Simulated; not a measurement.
## Sc/GaN/Zr: the effect of an inserted layer

The clean Sc/GaN/Zr junction against two with a changed interface. The lower electrode is Sc hcp(0001), the upper one Zr hcp(0001); the barrier is GaN zinc blende(111) (whole bilayers). In the first transport cell, after relaxation, the nearest pair of electrode and barrier is Sc–N at 2.04 Å, along the normal, at the lower face and Zr–Ga at 3.14 Å, at a slant, at the upper one. Added layers are forced onto the same net, whatever their own spacing. All share a net of side 3.32 Å, which strains the lower electrode by +0.0 %, the upper one by +2.8 % and the barrier by +3.2 %, against typed lattice constants near PBE's. The first steps treat the bulk electrodes alone.

Calculated with an electronic-structure code; PBE DFT, plane waves, PAW files, in the first sound run; inputs show where later runs differ.

**1. Starting point**

It takes space group P6_3/mmc (No. 194, hexagonal). Conventional cell: a = 3.320 Å, b = 3.320 Å, c = 5.160 Å, α = 90.00°, β = 90.00°, γ = 120.00°. Nearest to Sc lie 12 Sc at 3.21 to 3.32 Å.

**2. Layer spacing of the electrode, electrode Sc hcp(0001)**

The electrode is held to the junction's net and relaxed along the normal; its spacing is used for the ideal lead layers.

Input file input.yaml:

```yaml
crystal:
  lattice:
    - [3.32, 0.0, 0.0]
    - [-1.66, 2.8752043406, 0.0]
    - [0.0, 0.0, 5.16]
  atoms:
    - { symbol: Sc, position: [0.0, 0.0, 0.0] }
    - { symbol: Sc, position: [0.3333333333, 0.6666666667, 0.5] }
kpoints:
  mp_grid: { grid: [12, 12, 6] }
scf:
  occupations: { method: fermi_dirac, width: 0.1 }
  max_iter: 150
hamiltonian:
  xc: pbe
relax:
  f_tol: 0.01
  max_steps: 40
  cell: { fix: [a, b, angles] }
```

On the command line:

```console
$ dft run input.yaml --threads 4 --pin off --max-ram 12288MiB --backend cpu --events-out ev --progress --plain --runs-dir out
```

Numbers of over 12 decimals in the logs are rounded to 6 here.

The log of the run:

```text
Engine: dft, aarch64-unknown-linux-gnu
Pseudopotentials: kind: paw
Pseudopotential: Sc, paw, valence charge 11, recommended cutoff 420 eV (normal), Sc.paw
Functional definition: PBE
  parameter kappa = 0.804
  parameter beta = 0.066725
  exchange = pbe_x(kappa = kappa, mu = beta*pi^2/3)
  correlation = pbe_c(beta = beta)
Crystal: 2 atoms, lattice volume = 49.256 Å³
Basis set: ecut = 420 eV, 965 PW (Γ), exchange–correlation on 48×48×72 points (8 copies of the dense FFT grid, shifted against one another)
Bands: 15, of which v1, the nominal top of the filled ones, is band 11 counted from 1 (10 counted from 0)
Symmetry: 24 space group operations
Space group: P63/mmc (ITA 194), of the structure as read, at distance tolerance 3.7e-5 Å
k-points: 76 of 864
Non-local potential: Sc, projectors of the file, l = 0: 3, l = 1: 2, l = 2: 3, l = 3: 1
PAW form: soft (Blöchl's): semilocal exchange-correlation on the pseudo side does not see the compensation charge
PAW one-centre angular grid: Sc, 590 points (default); XC on 64 Gauss nodes
Initial density: superposition of atomic densities (neutral atoms: chi_scale 0, normalization atom), corrected by the library's trained network
Initial wavefunctions: pseudopotential atomic-orbital guess
Functional: x = pbe(κ = 0.804, μ = 0.219515), c = pbe(β = 0.066725)
SCF iter   1: F=—  HF=-4271.683797 eV  |F-HF|=—  |Δ(HF+E_count)|=         —  Δρ=1.87e-3  dr2=1.60e-3  ethr=1.77e-3  ⟨swp⟩=3.1  Hψ=4684  notcnv=0
preconditioner: auto → none  [metal: Δε(μ)=0.033 eV  Ē_g=2.495 eV  σ=0.100 eV  W_gap=0.08  n_scr=8 (ndim 8)  ℏωp=13.0 eV  f_vac=0.000  D(μ)=3.86/eV (n_scr^D=36)  sad-step TF]
SCF iter   2: F=—  HF=-4271.683175 eV  |F-HF|=—  |Δ(HF+E_count)|=   6.22e-4  Δρ=1.16e-3  dr2=6.99e-4  ethr=7.28e-6  ⟨swp⟩=1.2  Hψ=1852  notcnv=0
SCF iter   3: F=—  HF=-4271.683221 eV  |F-HF|=—  |Δ(HF+E_count)|=   4.63e-5  Δρ=1.33e-4  dr2=7.62e-6  ethr=3.18e-6  ⟨swp⟩=2.0  Hψ=1360  notcnv=0
SCF iter   4: F=—  HF=-4271.683174 eV  |F-HF|=—  |Δ(HF+E_count)|=   4.76e-5  Δρ=2.83e-5  dr2=2.78e-7  ethr=3.46e-8  ⟨swp⟩=2.2  Hψ=1958  notcnv=0
iter 5 did not close the SCF: its close was put off for the readings that it lacked (scf_convergence_deferred on its scf_iter line)
SCF iter   5: F=-4271.683174 eV  HF=-4271.683174 eV  |F-HF|=4.22e-9  |Δ(HF+E_count)|=   6.03e-9  Δρ=5.41e-6  dr2=5.51e-9  ethr=1.26e-9  ⟨swp⟩=2.3  Hψ=1951  notcnv=0
SCF iter   6: F=-4271.683174 eV  HF=-4271.683174 eV  |F-HF|=1.91e-11  |Δ(HF+E_count)|=   4.88e-9  Δρ=8.77e-7  dr2=2.58e-10  ethr=2.50e-11  ⟨swp⟩=1.0  Hψ=3430  notcnv=0
SCF 1 converged in 6 iterations: F = -4271.683174 eV  dr2 = 2.58e-10
  greatest PAW one-centre occupation: 0.998 electrons in one spin orbital (limit 2), on the Sc atom at site 1 (counted from 0), in its partial waves of l = 0
relax step   1: F+E_penalty+E_count = -4271.68317359 eV  Δ(F+E_penalty+E_count) = +0.000e0 eV  max|allowed force component| = 1.527e-16 eV/Å  Δτ_max = 0.0000 Å  P = +0.194 GPa  Ω = 49.256 Å³  fix = [a, b, alpha, beta, gamma]  reactions: a +0.060, b +0.060 GPa  (6 SCF iters, dr2 threshold 1.00e-7 eV, accepted)
Crystal: 2 atoms, lattice volume = 49.476 Å³
Basis set: ecut = 420 eV, 977 PW (Γ), exchange–correlation on 48×48×72 points (8 copies of the dense FFT grid, shifted against one another)
Initial density: handed on by an earlier stage of this run
Initial wavefunctions: those handed on with the density
iter 1 solved again at ethr=1.49e-8 eV; its pass at ethr=3.10e-3 eV (dr2=3.28e-6 eV) is discarded
SCF iter   1: F=—  HF=-4271.683514 eV  |F-HF|=—  |Δ(HF+E_count)|=         —  Δρ=1.24e-4  dr2=4.43e-6  ethr=1.49e-8  ⟨swp⟩=3.2  Hψ=8337  notcnv=0
preconditioner: auto → none  [metal: Δε(μ)=0.033 eV  Ē_g=2.482 eV  σ=0.100 eV  W_gap=0.08  n_scr=8 (ndim 8)  ℏωp=12.9 eV  f_vac=0.000  D(μ)=3.91/eV (n_scr^D=36)]
SCF iter   2: F=—  HF=-4271.683471 eV  |F-HF|=—  |Δ(HF+E_count)|=   4.27e-5  Δρ=5.93e-5  dr2=9.13e-7  ethr=1.49e-8  ⟨swp⟩=1.0  Hψ=1142  notcnv=0
iter 3 did not close the SCF: its close was put off for the readings that it lacked (scf_convergence_deferred on its scf_iter line)
SCF iter   3: F=-4271.683472 eV  HF=-4271.683472 eV  |F-HF|=7.67e-9  |Δ(HF+E_count)|=   6.53e-7  Δρ=5.97e-6  dr2=8.51e-9  ethr=4.15e-9  ⟨swp⟩=2.0  Hψ=1363  notcnv=0
iter 4 did not close the SCF: its close was put off for the readings that it lacked (scf_convergence_deferred on its scf_iter line)
SCF iter   4: F=-4271.683472 eV  HF=-4271.683472 eV  |F-HF|=0.00e0  |Δ(HF+E_count)|=   8.85e-9  Δρ=3.97e-7  dr2=3.42e-11  ethr=3.87e-11  ⟨swp⟩=2.3  Hψ=1844  notcnv=0
iter 5 did not close the SCF: its close was put off for the readings that it lacked (scf_convergence_deferred on its scf_iter line)
SCF iter   5: F=-4271.683472 eV  HF=-4271.683472 eV  |F-HF|=9.09e-13  |Δ(HF+E_count)|=  1.27e-11  Δρ=1.19e-7  dr2=5.78e-12  ethr=1.00e-12  ⟨swp⟩=2.3  Hψ=1702  notcnv=0
SCF iter   6: F=-4271.683472 eV  HF=-4271.683472 eV  |F-HF|=1.82e-12  |Δ(HF+E_count)|=    0.00e0  Δρ=2.23e-8  dr2=1.15e-13  ethr=1.00e-12  ⟨swp⟩=1.0  Hψ=2584  notcnv=0
SCF 2 converged in 6 iterations: F = -4271.683472 eV  dr2 = 1.15e-13
relax step   2: F+E_penalty+E_count = -4271.68347178 eV  Δ(F+E_penalty+E_count) = -2.982e-4 eV  max|allowed force component| = 1.781e-16 eV/Å  Δτ_max = 0.0000 Å  P = -0.038 GPa  Ω = 49.476 Å³  energy of the carried Pulay correction = -3.204e-5 eV  fix = [a, b, alpha, beta, gamma]  reactions: a -0.067, b -0.067 GPa  (6 SCF iters, dr2 threshold 2.00e-7 eV, accepted)
Initial wavefunctions: pseudopotential atomic-orbital guess (no wavefunctions were taken with the density)
iter 1 solved again at ethr=1.86e-9 eV; its pass at ethr=3.10e-3 eV (dr2=4.09e-7 eV) is discarded
SCF iter   1: F=—  HF=-4271.683549 eV  |F-HF|=—  |Δ(HF+E_count)|=         —  Δρ=9.78e-6  dr2=4.53e-9  ethr=1.86e-9  ⟨swp⟩=3.0  Hψ=7980  notcnv=0
SCF iter   2: F=—  HF=-4271.683505 eV  |F-HF|=—  |Δ(HF+E_count)|=   4.39e-5  Δρ=4.63e-6  dr2=9.28e-10  ethr=2.06e-11  ⟨swp⟩=2.0  Hψ=1999  notcnv=0
iter 3 did not close the SCF: its close was put off for the readings that it lacked (scf_convergence_deferred on its scf_iter line)
SCF iter   3: F=-4271.683505 eV  HF=-4271.683505 eV  |F-HF|=1.36e-10  |Δ(HF+E_count)|=   1.40e-8  Δρ=5.05e-7  dr2=1.66e-11  ethr=4.22e-12  ⟨swp⟩=2.0  Hψ=1979  notcnv=0
iter 4 did not close the SCF: its close was put off for the readings that it lacked (scf_convergence_deferred on its scf_iter line)
SCF iter   4: F=-4271.683505 eV  HF=-4271.683505 eV  |F-HF|=9.09e-13  |Δ(HF+E_count)|=  1.38e-10  Δρ=6.89e-8  dr2=4.56e-13  ethr=1.00e-12  ⟨swp⟩=1.0  Hψ=1140  notcnv=0
iter 5 did not close the SCF: its close was put off for the readings that it lacked (scf_convergence_deferred on its scf_iter line)
SCF iter   5: F=-4271.683505 eV  HF=-4271.683505 eV  |F-HF|=0.00e0  |Δ(HF+E_count)|=  9.09e-13  Δρ=9.35e-9  dr2=2.78e-14  ethr=1.00e-12  ⟨swp⟩=1.0  Hψ=1140  notcnv=0
iter 6 did not close the SCF: its close was put off for the readings that it lacked (scf_convergence_deferred on its scf_iter line)
SCF iter   6: F=-4271.683505 eV  HF=-4271.683505 eV  |F-HF|=0.00e0  |Δ(HF+E_count)|=    0.00e0  Δρ=1.43e-9  dr2=2.78e-16  ethr=1.00e-12  ⟨swp⟩=1.0  Hψ=1140  notcnv=0
SCF iter   7: F=-4271.683505 eV  HF=-4271.683505 eV  |F-HF|=2.73e-12  |Δ(HF+E_count)|=  1.82e-12  Δρ=1.78e-10  dr2=1.10e-17  ethr=1.00e-12  ⟨swp⟩=1.2  Hψ=2601  notcnv=0
SCF 3 converged in 7 iterations: F = -4271.683505 eV  dr2 = 1.10e-17
relax step   3: F+E_penalty+E_count = -4271.68350534 eV  Δ(F+E_penalty+E_count) = -3.356e-5 eV  max|allowed force component| = 1.781e-16 eV/Å  Δτ_max = 0.0000 Å  P = -0.038 GPa  Ω = 49.476 Å³  fix = [a, b, alpha, beta, gamma]  reactions: a -0.067, b -0.067 GPa  stress off target by 1.93e-2 GPa on what of the cell is left free  SCF on the basis re-selected at this cell (its energy is not comparable with the rows above)  (7 SCF iters)
basis re-selected at this cell: Δ(F+E_penalty+E_count) = -3.356e-5 eV, ΔP = -0.000 GPa vs the last step (what re-selecting the basis moved, of the pressure what is left beyond the Pulay correction that the steps carried, after the strain that the cell walked since its last selection, with what the two solves' SCF thresholds leave and, on support functions, any second-order correction that the steps lacked; it is no m [...]
SCF converged after 7 iterations
Free energy (F): -4271.683505 eV
Harris-Foulkes:  -4271.683505 eV  (|F-HF|=2.73e-12)
Internal energy: -4271.558264 eV  (E = F + TS)
E sigma→0 (E₀):  -4271.620884 eV
Entropy (-TS):   -0.125242 eV (-62.621 meV/atom)
Fermi energy:    9.213557 eV
--- Per-component energies (eV) ---
  E_band       = -338.476513
  E_kinetic    = 520.486009
  E_local      = -1690.006162  (includes V_loc(G=0)·N_el)
  E_nonlocal   = 166.422092
  E_hartree    = 577.033514
  E_xc         = -208.016780
  E_vxc        = -257.430070  (∫ρ·V_xc dr)
  E_paw        = -1910.924052  (= ΣΔE_a)
  E_vpaw       = -232.015429  (= ΣTr[D̂ρ^β])
  E_aug_tail   = 0.000020  (compensation charges beyond the density's cutoff)
  E_ewald      = -1726.552904
  E_smearing   = -0.125242  (= −TS)
  E_closure    = -0.000000  (closes the sum)
  Σ components = -4271.683505   (vs F -4271.683505, Δ=0.00e0)
--- Forces (eV/Å), atoms counted from 1 ---
  atom   1  Sc     0.00000000     0.00000000     0.00000000
  atom   2  Sc    -0.00000000    -0.00000000    -0.00000000
  max |Σ_I F_I| component: 2.78e-17 eV/Å
--- Stress (GPa, compression-positive) ---
       -0.066977      -0.000000       0.000000
       -0.000000      -0.066977       0.000000
        0.000000       0.000000       0.019316
  P = ⅓ Tr σ = -0.0382 GPa (-0.382 kbar)
--- Relaxed structure (2 steps of the walk, 2 accepted, 1 SCFs on fresh bases) ---
  F+E_penalty+E_count = -4271.68350534 eV   max|allowed force component| = 1.781e-16 eV/Å   (the final SCF, on the basis selected at the relaxed cell)
  cell:  # Å, volume = 49.4757 Å³
    - [3.320000, 0, 0]
    - [-1.660000, 2.875204, 0]
    - [0, 0, 5.183048]
  atoms:
    - { symbol: Sc, position: [9.251858539620026e-18, -5.0885221963063406e-17, 0] }
    - { symbol: Sc, position: [0.333333, 0.666667, 0.5] }
```

Wall time 5 s (4 threads of Arm Neoverse V2, shared host); peak memory 0.34 GiB.

The steps of the relaxation:

```
step  energy less that of the first step (eV)  largest force component (eV/Å)  pressure (GPa)  volume (Å³)
   1                                   0.0000                          0.0000            0.19        49.26
   2                                  -0.0003                          0.0000           -0.04        49.48
  3*                                  -0.0003                          0.0000           -0.04        49.48
```

Relaxation steps marked * repeat the geometry before them on a plane-wave basis chosen anew for their cell, so energy and pressure can jump there.

Forces are held to the 24 operations that the run works with; a distortion that breaks them can't arise in this run.

```
conventional cell, symmetrised  before  after  change
                         a (Å)   3.320  3.320  +0.0 %
                         b (Å)   3.320  3.320  +0.0 %
                         c (Å)   5.160  5.183  +0.4 %
              volume (Å³/atom)   24.63  24.74  +0.4 %
```

Final coordinates:

```
Sc
1.0
     3.32000    0.00000    0.00000
    -1.66000    2.87520    0.00000
     0.00000    0.00000    5.18305
Sc
2
Direct
  0.00000 0.00000 0.00000
  0.33333 0.66667 0.50000
```

Numbers from this step:

```yaml
free_energy: -4271.6835 eV
fermi_energy: 9.214 eV
pressure: -0.03821 GPa
```

**3. Layer spacing of the electrode, electrode Zr hcp(0001)**

System of this step: Zr. The structure is hexagonal, space group P6_3/mmc (No. 194). Conventional cell: a = 3.320 Å, b = 3.320 Å, c = 5.069 Å, α = 90.00°, β = 90.00°, γ = 120.00°. Zr has 12 Zr at 3.18 to 3.32 Å nearest.

The electrode is held to the junction's net and relaxed along the normal; its spacing is used for the ideal lead layers.

input.yaml, the sections that differ from step 2:

```yaml
crystal:
  lattice:
    - [3.32, 0.0, 0.0]
    - [-1.66, 2.8752043406, 0.0]
    - [0.0, 0.0, 5.0691609907]
  atoms:
    - { symbol: Zr, position: [0.0, 0.0, 0.0] }
    - { symbol: Zr, position: [0.3333333333, 0.6666666667, 0.5] }
# kpoints, scf, hamiltonian, relax: as in step 2
```

The log of the run:

```text
[...]
Crystal: 2 atoms, lattice volume = 48.389 Å³
Basis set: ecut = 420 eV, 953 PW (Γ), exchange–correlation on 48×48×72 points (8 copies of the dense FFT grid, shifted against one another)
Bands: 16, of which v1, the nominal top of the filled ones, is band 12 counted from 1 (11 counted from 0)
Symmetry: 24 space group operations
[...]
k-points: 76 of 864
[...]
SCF iter   1: F=—  HF=-8367.672846 eV  |F-HF|=—  |Δ(HF+E_count)|=         —  Δρ=3.14e-3  dr2=2.59e-3  ethr=1.77e-3  ⟨swp⟩=5.0  Hψ=11292  notcnv=0
automatic band count: the SCF goes on with 20 bands, as 16 were too few: the levels above may hold too much charge
[...]
SCF iter   2: F=—  HF=-8367.671549 eV  |F-HF|=—  |Δ(HF+E_count)|=   1.30e-3  Δρ=1.85e-3  dr2=9.63e-4  ethr=1.08e-5  ⟨swp⟩=2.7  Hψ=2913  notcnv=0
[...]
SCF iter   6: F=-8367.671714 eV  HF=-8367.671714 eV  |F-HF|=2.73e-11  |Δ(HF+E_count)|=   5.29e-9  Δρ=1.09e-6  dr2=2.01e-10  ethr=2.15e-10  ⟨swp⟩=2.0  Hψ=4814  notcnv=0
SCF 1 converged in 6 iterations: F = -8367.671714 eV  dr2 = 2.01e-10
[...]
relax step   1: F+E_penalty+E_count = -8367.67171383 eV  Δ(F+E_penalty+E_count) = +0.000e0 eV  max|allowed force component| = 8.905e-17 eV/Å  Δτ_max = 0.0000 Å  P = -2.697 GPa  Ω = 48.389 Å³  fix = [a, b, alpha, beta, gamma]  reactions: a -4.030, b -4.030 GPa  (6 SCF iters, dr2 threshold 1.00e-7 eV, accepted)
Bands: 20, of which v1, the nominal top of the filled ones, is band 12 counted from 1 (11 counted from 0)
[...]
SCF iter   1: F=—  HF=-8367.671724 eV  |F-HF|=—  |Δ(HF+E_count)|=         —  Δρ=1.09e-6  dr2=2.30e-10  ethr=6.12e-8  ⟨swp⟩=3.7  Hψ=10390  notcnv=0
eigensolver tolerance schedule: the retry pair's looser diagonalisation over-reported the residual by 63934.37 of it (diagonalisation noise at an unbounded share of the residual, at the tolerance the schedule requests for it); recorded, not acted on — ethr = c·dr2/N_el stays at c = 1.0e-1
[...]
SCF iter   2: F=—  HF=-8367.671714 eV  |F-HF|=—  |Δ(HF+E_count)|=   9.93e-6  Δρ=5.26e-7  dr2=3.53e-11  ethr=1.00e-12  ⟨swp⟩=2.8  Hψ=2948  notcnv=0
[...]
SCF iter   7: F=-8367.671714 eV  HF=-8367.671714 eV  |F-HF|=1.82e-12  |Δ(HF+E_count)|=  1.82e-12  Δρ=8.81e-11  dr2=1.17e-18  ethr=1.00e-12  ⟨swp⟩=2.0  Hψ=3564  notcnv=0
SCF 2 converged in 7 iterations: F = -8367.671714 eV  dr2 = 1.17e-18
relax step   2: F+E_penalty+E_count = -8367.67171383 eV  Δ(F+E_penalty+E_count) = -3.820e-11 eV  max|allowed force component| = 7.055e-17 eV/Å  Δτ_max = 0.0000 Å  P = -2.697 GPa  Ω = 48.389 Å³  fix = [a, b, alpha, beta, gamma]  reactions: a -4.030, b -4.030 GPa  stress off target by 2.90e-2 GPa on what of the cell is left free  SCF on the basis re-selected at this cell (its energy is not comparable with the rows above)  (7 SCF iters)
[...]
SCF converged after 7 iterations
Free energy (F): -8367.671714 eV
[...]
Internal energy: -8367.600746 eV  (E = F + TS)
E sigma→0 (E₀):  -8367.636230 eV
Entropy (-TS):   -0.070968 eV (-35.484 meV/atom)
Fermi energy:    13.378621 eV
[...]
--- Stress (GPa, compression-positive) ---
       -4.030495       0.000000       0.000000
        0.000000      -4.030495       0.000000
        0.000000       0.000000      -0.028953
  P = ⅓ Tr σ = -2.6966 GPa (-26.966 kbar)
--- Relaxed structure (1 steps of the walk, 1 accepted, 1 SCFs on fresh bases) ---
[...]
cell:  # Å, volume = 48.3886 Å³
    - [3.320000, 0.0, 0.0]
    - [-1.660000, 2.875204, 0.0]
    - [0.0, 0.0, 5.0691609907]
  atoms:
    - { symbol: Zr, position: [9.251858539620026e-18, -5.0885221963063406e-17, 0.0] }
    - { symbol: Zr, position: [0.333333, 0.666667, 0.5] }
```

It took 1.7 s on 4 threads; peak memory 0.38 GiB; 6.2 s of CPU time.

Little changed from the start: no atom moved by 0.005 Å and no cell edge by 0.1 %.

Numbers from this step:

```yaml
free_energy: -8367.6717 eV
fermi_energy: 13.38 eV
pressure: -2.697 GPa
```

[end of part 1 of 6]

[Logs are printed without paths, hosts, clocks, repeated set-up lines and the standing remarks that a program may print on its own settings, such as how far it seeks lower states.]

[Hosts, paths, dates, database ids (printed as entryN), source tags and the programs' standing remarks are cut or masked in the printed files.]
